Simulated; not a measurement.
# Sr on Pt(100): change of the work function

Aim: the work function of Pt(100) at several coverages of Sr (hollow site), and the dipole that each adsorbate carries.

Calculated with an electronic-structure code; plane-wave DFT, PBE-D3(BJ), built-in PAW, in the first sound run; inputs show where later runs differ.

## (1) Set-up

The cell holds 4 atoms: 4 Pt. Cell: a = 2.772 Å, b = 2.772 Å, c = 23.880 Å, α = 90.0°, β = 90.0°, γ = 90.0°. Vacuum lies along c.

As a file:

```cif
data_structure
_symmetry_space_group_name_H-M 'P 1'
_symmetry_Int_Tables_number 1
_cell_length_a 2.7719
_cell_length_b 2.7719
_cell_length_c 23.8800
_cell_angle_alpha 90.000
_cell_angle_beta 90.000
_cell_angle_gamma 90.000
_cell_volume 183.47
loop_
_atom_site_label
_atom_site_type_symbol
_atom_site_fract_x
_atom_site_fract_y
_atom_site_fract_z
_atom_site_occupancy
Pt1 Pt 0.50000 0.50000 0.37688 1
Pt2 Pt 0.00000 0.00000 0.45896 1
Pt3 Pt 0.50000 0.50000 0.54104 1
Pt4 Pt 0.00000 0.00000 0.62312 1
```

## (2) The clean slab

The bare slab comes first, as the zero from which every change is counted. The two lowest layers are held at bulk places and the upper ones relax. The dipole correction removes the false field that a one-sided slab makes across the periodic vacuum, so each face gets a flat vacuum level of its own.

input.yaml

```yaml
crystal:
  lattice:
    - [2.7718585823, 0.0, 0.0]
    - [0.0, 2.7718585823, 0.0]
    - [0.0, 0.0, 23.88]
  atoms:
    - { symbol: Pt, position: [0.5, 0.5, 0.3768844221] }
    - { symbol: Pt, position: [0.0, 0.0, 0.458961474] }
    - { symbol: Pt, position: [0.5, 0.5, 0.541038526] }
    - { symbol: Pt, position: [0.0, 0.0, 0.6231155779] }
kpoints:
  mp_grid: { grid: [11, 11, 1] }
hamiltonian:
  xc: pbe
  dispersion: d3bj
scf:
  occupations: { method: fermi_dirac, width: 0.1 }
  convergence: { dr2_threshold: 1.0e-08 }
efield:
  axis: 3
  dipole_correction: true
  ramp_position: 0.97
  ramp_width: 0.06
relax:
  f_tol: 0.02
  max_steps: 60
  constraints: [{ sites: [0, 1] }]
output:
  write_potential: true
  write_density: true
  volumetric_format: npy
```

Command:

```sh
dft run input.yaml --threads 4 --pin off --max-ram 12288MiB --backend cpu --events-out ev --progress --plain --runs-dir out
```

Numbers of over 12 decimals in the logs are rounded to 6 here.

The program printed:

```text
Engine: dft, aarch64-unknown-linux-gnu
Pseudopotentials: kind: paw
Pseudopotential: Pt, paw, valence charge 18, recommended cutoff 420 eV (normal), Pt.paw
Functional definition: PBE
  parameter kappa = 0.804
  parameter beta = 0.066725
  exchange = pbe_x(kappa = kappa, mu = beta*pi^2/3)
  correlation = pbe_c(beta = beta)
Crystal: 4 atoms, lattice volume = 183.475 Å³
Basis set: ecut = 420 eV, 3659 PW (Γ), exchange–correlation on 40×40×320 points (8 copies of the dense FFT grid, shifted against one another)
Bands: 44, of which v1, the nominal top of the filled ones, is band 36 counted from 1 (35 counted from 0)
Symmetry: 8 space group operations
k-points: 21 of 121
Non-local potential: Pt, projectors of the file, l = 0: 3, l = 1: 2, l = 2: 2, l = 3: 1
PAW form: soft (Blöchl's): semilocal exchange-correlation on the pseudo side does not see the compensation charge
PAW one-centre angular grid: Pt, 590 points (default); XC on 64 Gauss nodes
Initial density: superposition of atomic densities (neutral atoms: chi_scale 0, normalization atom), corrected by the library's trained network
Initial wavefunctions: pseudopotential atomic-orbital guess
Functional: x = pbe(κ = 0.804, μ = 0.219515), c = pbe(β = 0.066725)
SCF iter   1: F=—  HF=-50092.639717 eV  |F-HF|=—  |Δ(HF+E_count)|=         —  Δρ=7.64e-3  dr2=5.63e-1  ethr=1.77e-3  p=0.000 e·Å  D=1.04e-13 V/Å  ΔV_dip=-0.00 eV  dr2_dipole=2.03e-7  V_vac-E_F(+/−)=5.20/5.20 eV  ⟨swp⟩=8.1  Hψ=4193  notcnv=0  defer=7
efield: sawtooth ramp at fractional position 0.9700 (set: `efield.ramp_position`, or a place that a band, a saddle search or an elastic batch's reference lends), width 0.0600; the density the first Hamiltonian is built on has a dipole p = 0.000 e·Å; the dipole correction subtracts the counter field D = 1.04e-13 V/Å, which shifts the + side's vacuum level by -0.00 eV against the − side's; the planar-averaged density in the ramp window peaks in size at 3.8e-6 e/Å³
preconditioner: auto → LDOS  [metal: Δε(μ)=0.027 eV  Ē_g=7.419 eV  σ=0.100 eV  W_gap=0.07  n_scr=36 (ndim 8)  ℏωp=17.3 eV  f_vac=0.607  D(μ)=6.83/eV (n_scr^D=54)  β→1.0]
SCF iter   2: F=—  HF=-50092.624891 eV  |F-HF|=—  |Δ(HF+E_count)|=   1.48e-2  Δρ=5.14e-3  dr2=8.78e-2  ethr=7.81e-4  p=0.000 e·Å  D=7.48e-6 V/Å  ΔV_dip=-0.00 eV  dr2_dipole=1.27e-7  V_vac-E_F(+/−)=5.66/5.66 eV  ⟨swp⟩=2.5  Hψ=1298  notcnv=0  defer=18
SCF iter   3: F=—  HF=-50092.617607 eV  |F-HF|=—  |Δ(HF+E_count)|=   7.28e-3  Δρ=1.87e-3  dr2=6.56e-2  ethr=1.22e-4  p=-0.000 e·Å  D=-1.55e-6 V/Å  ΔV_dip=0.00 eV  dr2_dipole=2.74e-8  V_vac-E_F(+/−)=5.54/5.54 eV  ⟨swp⟩=2.0  Hψ=1450  notcnv=0  defer=18
SCF iter   4: F=—  HF=-50092.613399 eV  |F-HF|=—  |Δ(HF+E_count)|=   4.21e-3  Δρ=7.21e-4  dr2=1.55e-3  ethr=9.11e-5  p=-0.000 e·Å  D=-2.41e-7 V/Å  ΔV_dip=0.00 eV  dr2_dipole=2.39e-9  V_vac-E_F(+/−)=5.66/5.66 eV  ⟨swp⟩=2.1  Hψ=1146  notcnv=0  defer=18
SCF iter   5: F=—  HF=-50092.613493 eV  |F-HF|=—  |Δ(HF+E_count)|=   9.41e-5  Δρ=2.63e-4  dr2=1.27e-4  ethr=2.15e-6  p=0.000 e·Å  D=2.83e-7 V/Å  ΔV_dip=-0.00 eV  dr2_dipole=1.13e-10  V_vac-E_F(+/−)=5.64/5.64 eV  ⟨swp⟩=2.3  Hψ=1458  notcnv=0  defer=18
SCF iter   6: F=—  HF=-50092.613524 eV  |F-HF|=—  |Δ(HF+E_count)|=   3.04e-5  Δρ=6.53e-5  dr2=1.86e-5  ethr=1.76e-7  p=0.000 e·Å  D=1.38e-7 V/Å  ΔV_dip=-0.00 eV  dr2_dipole=9.04e-15  V_vac-E_F(+/−)=5.64/5.64 eV  ⟨swp⟩=2.1  Hψ=1387  notcnv=0  defer=18
SCF iter   7: F=—  HF=-50092.613539 eV  |F-HF|=—  |Δ(HF+E_count)|=   1.55e-5  Δρ=2.13e-5  dr2=6.23e-7  ethr=2.59e-8  p=0.000 e·Å  D=6.32e-8 V/Å  ΔV_dip=-0.00 eV  dr2_dipole=2.23e-12  V_vac-E_F(+/−)=5.64/5.64 eV  ⟨swp⟩=2.1  Hψ=1349  notcnv=0  defer=18
SCF iter   8: F=—  HF=-50092.613541 eV  |F-HF|=—  |Δ(HF+E_count)|=   2.07e-6  Δρ=5.50e-6  dr2=1.26e-7  ethr=8.65e-10  p=0.000 e·Å  D=2.19e-8 V/Å  ΔV_dip=-0.00 eV  dr2_dipole=1.26e-12  V_vac-E_F(+/−)=5.64/5.64 eV  ⟨swp⟩=2.8  Hψ=1696  notcnv=0  defer=18
SCF iter   9: F=-50092.613541 eV  HF=-50092.613541 eV  |F-HF|=6.97e-9  |Δ(HF+E_count)|=   4.64e-8  Δρ=1.32e-6  dr2=4.66e-9  ethr=1.39e-11  p=0.000 e·Å  D=1.71e-8 V/Å  ΔV_dip=-0.00 eV  dr2_dipole=3.74e-13  V_vac-E_F(+/−)=5.64/5.64 eV  ⟨swp⟩=8.6  Hψ=7138  notcnv=0
SCF 1 converged in 9 iterations: F = -50092.613541 eV  dr2 = 4.66e-9
  greatest PAW one-centre occupation: 1.000 electrons in one spin orbital (limit 2), on the Pt atom at site 1 (counted from 0), in its partial waves of l = 0
relax step   1: F+E_penalty+E_count = -50092.61354111 eV  Δ(F+E_penalty+E_count) = +0.000e0 eV  max|allowed force component| = 1.325e-1 eV/Å  Δτ_max = 0.0000 Å  (9 SCF iters, accepted)
Initial density: handed on by an earlier stage of this run
Initial wavefunctions: those handed on with the density
iter 1 solved again at ethr=1.44e-4 eV; its pass at ethr=3.10e-3 eV (dr2=1.03e-1 eV) is discarded
SCF iter   1: F=—  HF=-50092.615166 eV  |F-HF|=—  |Δ(HF+E_count)|=         —  Δρ=2.67e-3  dr2=9.84e-2  ethr=1.44e-4  p=0.000 e·Å  D=1.83e-8 V/Å  ΔV_dip=-0.00 eV  dr2_dipole=3.00e-2  V_vac-E_F(+/−)=5.62/5.62 eV  ⟨swp⟩=1.5  Hψ=2547  notcnv=0  defer=18
efield: sawtooth ramp at fractional position 0.9700 (set: `efield.ramp_position`, or a place that a band, a saddle search or an elastic batch's reference lends), width 0.0600; the density the first Hamiltonian is built on has a dipole p = 0.000 e·Å; the dipole correction subtracts the counter field D = 1.83e-8 V/Å, which shifts the + side's vacuum level by -0.00 eV against the − side's; the planar-averaged density in the ramp window peaks in size at 1.0e-6 e/Å³
preconditioner: auto → LDOS  [metal: Δε(μ)=0.011 eV  Ē_g=7.555 eV  σ=0.100 eV  W_gap=0.03  n_scr=36 (ndim 8)  ℏωp=17.3 eV  f_vac=0.608  D(μ)=6.77/eV (n_scr^D=54)  β→1.0]
SCF iter   2: F=—  HF=-50092.614146 eV  |F-HF|=—  |Δ(HF+E_count)|=   1.02e-3  Δρ=9.05e-4  dr2=6.14e-3  ethr=1.37e-4  p=-0.001 e·Å  D=-1.24e-3 V/Å  ΔV_dip=0.03 eV  dr2_dipole=1.28e-3  V_vac-E_F(+/−)=5.66/5.63 eV  ⟨swp⟩=2.0  Hψ=1027  notcnv=0  defer=18
SCF iter   3: F=—  HF=-50092.613291 eV  |F-HF|=—  |Δ(HF+E_count)|=   8.55e-4  Δρ=6.02e-4  dr2=1.68e-3  ethr=8.53e-6  p=0.001 e·Å  D=1.43e-3 V/Å  ΔV_dip=-0.03 eV  dr2_dipole=3.28e-6  V_vac-E_F(+/−)=5.60/5.64 eV  ⟨swp⟩=2.8  Hψ=1677  notcnv=0  defer=18
SCF iter   4: F=—  HF=-50092.613019 eV  |F-HF|=—  |Δ(HF+E_count)|=   2.73e-4  Δρ=1.22e-4  dr2=9.45e-5  ethr=2.34e-6  p=0.000 e·Å  D=3.85e-4 V/Å  ΔV_dip=-0.01 eV  dr2_dipole=4.25e-7  V_vac-E_F(+/−)=5.63/5.64 eV  ⟨swp⟩=2.0  Hψ=1390  notcnv=0  defer=18
SCF iter   5: F=—  HF=-50092.613046 eV  |F-HF|=—  |Δ(HF+E_count)|=   2.76e-5  Δρ=7.13e-5  dr2=4.11e-5  ethr=1.31e-7  p=0.000 e·Å  D=3.99e-4 V/Å  ΔV_dip=-0.01 eV  dr2_dipole=1.24e-8  V_vac-E_F(+/−)=5.63/5.63 eV  ⟨swp⟩=2.0  Hψ=1282  notcnv=0  defer=18
SCF iter   6: F=—  HF=-50092.613053 eV  |F-HF|=—  |Δ(HF+E_count)|=   7.30e-6  Δρ=2.90e-5  dr2=5.06e-6  ethr=5.71e-8  p=0.000 e·Å  D=3.63e-4 V/Å  ΔV_dip=-0.01 eV  dr2_dipole=4.28e-12  V_vac-E_F(+/−)=5.63/5.63 eV  ⟨swp⟩=1.1  Hψ=911  notcnv=0  defer=18
SCF iter   7: F=—  HF=-50092.613049 eV  |F-HF|=—  |Δ(HF+E_count)|=   4.23e-6  Δρ=9.71e-6  dr2=5.21e-7  ethr=7.03e-9  p=0.000 e·Å  D=3.68e-4 V/Å  ΔV_dip=-0.01 eV  dr2_dipole=2.09e-9  V_vac-E_F(+/−)=5.63/5.63 eV  ⟨swp⟩=1.5  Hψ=1085  notcnv=0  defer=18
SCF iter   8: F=-50092.613050 eV  HF=-50092.613050 eV  |F-HF|=2.45e-8  |Δ(HF+E_count)|=   2.89e-7  Δρ=2.38e-6  dr2=9.36e-9  ethr=1.39e-11  p=0.000 e·Å  D=3.68e-4 V/Å  ΔV_dip=-0.01 eV  dr2_dipole=6.40e-11  V_vac-E_F(+/−)=5.63/5.63 eV  ⟨swp⟩=9.6  Hψ=7474  notcnv=0
SCF 2 converged in 8 iterations: F = -50092.613050 eV  dr2 = 9.36e-9
  greatest PAW one-centre occupation: 1.000 electrons in one spin orbital (limit 2), on the Pt atom at site 2 (counted from 0), in its partial waves of l = 0
relax step   2: F+E_penalty+E_count = -50092.61304955 eV  Δ(F+E_penalty+E_count) = +4.916e-4 eV  max|allowed force component| = 1.615e-1 eV/Å  Δτ_max = 0.0370 Å  (8 SCF iters, rejected (line search))
SCF iter   1: F=—  HF=-50092.615187 eV  |F-HF|=—  |Δ(HF+E_count)|=         —  Δρ=1.37e-3  dr2=2.54e-2  ethr=3.85e-4  p=0.000 e·Å  D=3.68e-4 V/Å  ΔV_dip=-0.01 eV  dr2_dipole=7.68e-3  V_vac-E_F(+/−)=5.63/5.64 eV  ⟨swp⟩=2.7  Hψ=1430  notcnv=0  defer=18
efield: sawtooth ramp at fractional position 0.9700 (set: `efield.ramp_position`, or a place that a band, a saddle search or an elastic batch's reference lends), width 0.0600; the density the first Hamiltonian is built on has a dipole p = 0.000 e·Å; the dipole correction subtracts the counter field D = 3.68e-4 V/Å, which shifts the + side's vacuum level by -0.01 eV against the − side's; the planar-averaged density in the ramp window peaks in size at 5.0e-7 e/Å³
preconditioner: auto → LDOS  [metal: Δε(μ)=0.002 eV  Ē_g=7.539 eV  σ=0.100 eV  W_gap=0.01  n_scr=36 (ndim 8)  ℏωp=17.3 eV  f_vac=0.608  D(μ)=6.85/eV (n_scr^D=54)  β→1.0]
SCF iter   2: F=—  HF=-50092.615029 eV  |F-HF|=—  |Δ(HF+E_count)|=   1.58e-4  Δρ=4.81e-4  dr2=1.76e-3  ethr=3.53e-5  p=0.001 e·Å  D=1.31e-3 V/Å  ΔV_dip=-0.03 eV  dr2_dipole=4.11e-4  V_vac-E_F(+/−)=5.61/5.64 eV  ⟨swp⟩=1.8  Hψ=1143  notcnv=0  defer=18
SCF iter   3: F=—  HF=-50092.614766 eV  |F-HF|=—  |Δ(HF+E_count)|=   2.63e-4  Δρ=3.01e-4  dr2=4.52e-4  ethr=2.45e-6  p=-0.000 e·Å  D=-3.26e-4 V/Å  ΔV_dip=0.01 eV  dr2_dipole=8.02e-9  V_vac-E_F(+/−)=5.64/5.63 eV  ⟨swp⟩=3.0  Hψ=1692  notcnv=0  defer=18
SCF iter   4: F=—  HF=-50092.614701 eV  |F-HF|=—  |Δ(HF+E_count)|=   6.51e-5  Δρ=6.00e-5  dr2=1.90e-5  ethr=6.28e-7  p=0.000 e·Å  D=1.94e-4 V/Å  ΔV_dip=-0.00 eV  dr2_dipole=8.55e-8  V_vac-E_F(+/−)=5.63/5.63 eV  ⟨swp⟩=2.0  Hψ=1342  notcnv=0  defer=18
SCF iter   5: F=—  HF=-50092.614723 eV  |F-HF|=—  |Δ(HF+E_count)|=   2.15e-5  Δρ=3.23e-5  dr2=8.76e-6  ethr=2.64e-8  p=0.000 e·Å  D=1.83e-4 V/Å  ΔV_dip=-0.00 eV  dr2_dipole=3.27e-11  V_vac-E_F(+/−)=5.63/5.63 eV  ⟨swp⟩=2.1  Hψ=1346  notcnv=0  defer=18
SCF iter   6: F=—  HF=-50092.614718 eV  |F-HF|=—  |Δ(HF+E_count)|=   4.28e-6  Δρ=1.65e-5  dr2=1.62e-6  ethr=1.22e-8  p=0.000 e·Å  D=1.86e-4 V/Å  ΔV_dip=-0.00 eV  dr2_dipole=1.36e-11  V_vac-E_F(+/−)=5.63/5.64 eV  ⟨swp⟩=1.1  Hψ=913  notcnv=0  defer=18
SCF iter   7: F=—  HF=-50092.614719 eV  |F-HF|=—  |Δ(HF+E_count)|=   1.42e-7  Δρ=5.51e-6  dr2=1.99e-7  ethr=2.25e-9  p=0.000 e·Å  D=1.78e-4 V/Å  ΔV_dip=-0.00 eV  dr2_dipole=2.55e-11  V_vac-E_F(+/−)=5.63/5.63 eV  ⟨swp⟩=1.5  Hψ=1046  notcnv=0  defer=18
SCF iter   8: F=-50092.614719 eV  HF=-50092.614719 eV  |F-HF|=1.55e-8  |Δ(HF+E_count)|=   9.19e-8  Δρ=1.21e-6  dr2=2.01e-9  ethr=1.39e-11  p=0.000 e·Å  D=1.77e-4 V/Å  ΔV_dip=-0.00 eV  dr2_dipole=5.41e-12  V_vac-E_F(+/−)=5.63/5.64 eV  ⟨swp⟩=9.3  Hψ=7135  notcnv=0
SCF 3 converged in 8 iterations: F = -50092.614719 eV  dr2 = 2.01e-9
relax step   3: F+E_penalty+E_count = -50092.61471865 eV  Δ(F+E_penalty+E_count) = -1.178e-3 eV  max|allowed force component| = 4.617e-3 eV/Å  Δτ_max = 0.0174 Å  (8 SCF iters, accepted)
NSCF: frozen V_eff on 21 k-points
the band table was solved once a step of the walk had ended and its energy, with any forces and stress, was formed, with the checks that follow a solve (5041 applications of the Hamiltonian). They found nothing against the state; the energy, forces and stress were not computed again (output.eigenvalues in the input reference)
WARN: The input density's exchange-correlation potential varies sharply where the density is thin. Do not read a vacuum level from v_tot or v_xc, or from such a field of the output density. On a cell that repeats whose density bears no net charge and no dipole along the vacuum's axis use v_es (v_loc + v_h of the components); under efield.dipole_correction with no amplitude use v_es + v_field, which holds any external [...]
SCF converged after 8 iterations
Free energy (F): -50092.614719 eV
Harris-Foulkes:  -50092.614719 eV  (|F-HF|=1.55e-8)
Internal energy: -50092.394362 eV  (E = F + TS)
E sigma→0 (E₀):  -50092.504540 eV
Entropy (-TS):   -0.220357 eV (-55.089 meV/atom)
Fermi energy:    3.875775 eV
Dipole field:    D = 0.000180 V/Å  (p = 0.000183 e·Å, saw-weighted, corrected)
Work function:   Φ+ = 5.6308 eV   Φ− = 5.6351 eV
Levels:          The Fermi level and band energies are counted from a zero that moves with the ramp; work functions are not
--- Per-component energies (eV) ---
  E_band       = -1891.450628
  E_kinetic    = 2548.085950
  E_local      = -117810.004721  (includes V_loc(G=0)·N_el)
  E_nonlocal   = 800.964278
  E_hartree    = 57465.962599
  E_xc         = -1044.439283
  E_vxc        = -1207.550825  (∫ρ·V_xc dr)
  E_paw        = -37816.522490  (= ΣΔE_a)
  E_vpaw       = -1154.870801  (= ΣTr[D̂ρ^β])
  E_aug_tail   = 0.000795  (compensation charges beyond the density's cutoff)
  E_efield     = 0.000000  (sawtooth field / dipole correction)
  E_vefield    = 0.000053  (∫n·V_field dr)
  E_ewald      = 45765.752662
  E_disp       = -2.194152  (pairwise vdW)
  E_smearing   = -0.220357  (= −TS)
  E_closure    = 0.000000  (closes the sum)
  Σ components = -50092.614719   (vs F -50092.614719, Δ=0.00e0)
--- Forces (eV/Å), atoms counted from 1 ---
  atom   1  Pt    -0.00000000     0.00000000     0.12692950
  atom   2  Pt     0.00000000     0.00000000    -0.12672451
  atom   3  Pt     0.00000000     0.00000000    -0.00461682
  atom   4  Pt     0.00000000     0.00000000     0.00442234
  max |Σ_I F_I| component: 1.05e-5 eV/Å
--- Band table (eV; the first three rows and the last of 21) ---
  k-point 0: bands = [... 32 lower, 3.1041, 3.1873, 3.1873, 3.8242, 4.0159, 4.1430, 4.1430, 4.1601, ... 4 higher]
  k-point 1: bands = [... 32 lower, 2.6672, 2.7102, 3.4748, 3.5575, 3.6195, 3.8908, 4.2121, 4.8175, ... 4 higher]
  k-point 2: bands = [... 32 lower, 2.3928, 2.4628, 3.3310, 3.3677, 3.5157, 3.8772, 4.1869, 5.8363, ... 4 higher]
  k-point 20: bands = [... 32 lower, 4.0553, 4.2082, 4.6749, 4.7829, 6.5536, 7.6994, 9.0937, 10.3782, ... 4 higher]
--- Relaxed structure (3 steps of the walk, 2 accepted, 0 SCFs on fresh bases) ---
  F+E_penalty+E_count = -50092.61471865 eV   max|allowed force component| = 4.617e-3 eV/Å
  atoms:
    - { symbol: Pt, position: [0.5, 0.5, 0.3768844221] }
    - { symbol: Pt, position: [0.0, 0.0, 0.458961474] }
    - { symbol: Pt, position: [0.5, 0.5, 0.541085] }
    - { symbol: Pt, position: [0, 0.0, 0.622388] }
```

Elapsed: 10 s, on 4 threads of Arm Neoverse V2, shared host; peak memory 0.51 GiB; 40 s of CPU time.

The steps of the relaxation:

```tsv
step	energy less that of the first step (eV)	largest force component (eV/Å)
1	0.0000	0.1325
2	0.0005	0.1615
3	-0.0012	0.0046
```

Relaxation step 2 was tried and not accepted.

Forces are held to the 8 operations that the run works with; a distortion that breaks them can't arise in this run.

The atoms that moved most (Å):

```tsv
atom	dx	dy	dz	length
Pt4	0.000	0.000	-0.017	0.017
```

Numbers from this step:

| Quantity | Value |
| --- | --- |
| energy at zero smearing | -50092.5045 eV |
| work function, upper face | 5.631 eV |
| dipole along the normal | 1.83e-4 e·Å |

Running mean over 1.96 Å of the planar mean; the ramp of the sawtooth is left out. The electron's electrostatic potential energy less the Fermi level by z:

```tsv
z (Å)	electron's electrostatic potential energy less the Fermi level (eV)
3	5.64
4	5.63
5	5.63
6	5.59
7	4.94
8	-3.04
9	-11.3
10	-12.0
11	-12.2
12	-12.3
13	-12.3
14	-12.2
15	-11.0
16	-1.31
17	5.16
18	5.60
19	5.63
20	5.63
```

The relaxation took 3 steps and lowered the energy by 0.0012 eV; the largest force on the free atoms ends at 0.0046 eV/Å.

The work function of the upper face is 5.63 eV.

(Continued in part 2 of 5.)

[Logs are printed without paths, hosts, clocks, repeated set-up lines and the standing remarks that a program may print on its own settings, such as how far it seeks lower states.]

[Hosts, paths, dates, database ids (printed as entryN), source tags and the programs' standing remarks are cut or masked in the printed files.]

[Maps of the electrostatic potential energy from the program leave out the sawtooth potential of an applied field or a dipole correction, so their vacuum need not be flat; planar profiles and work functions include it.]
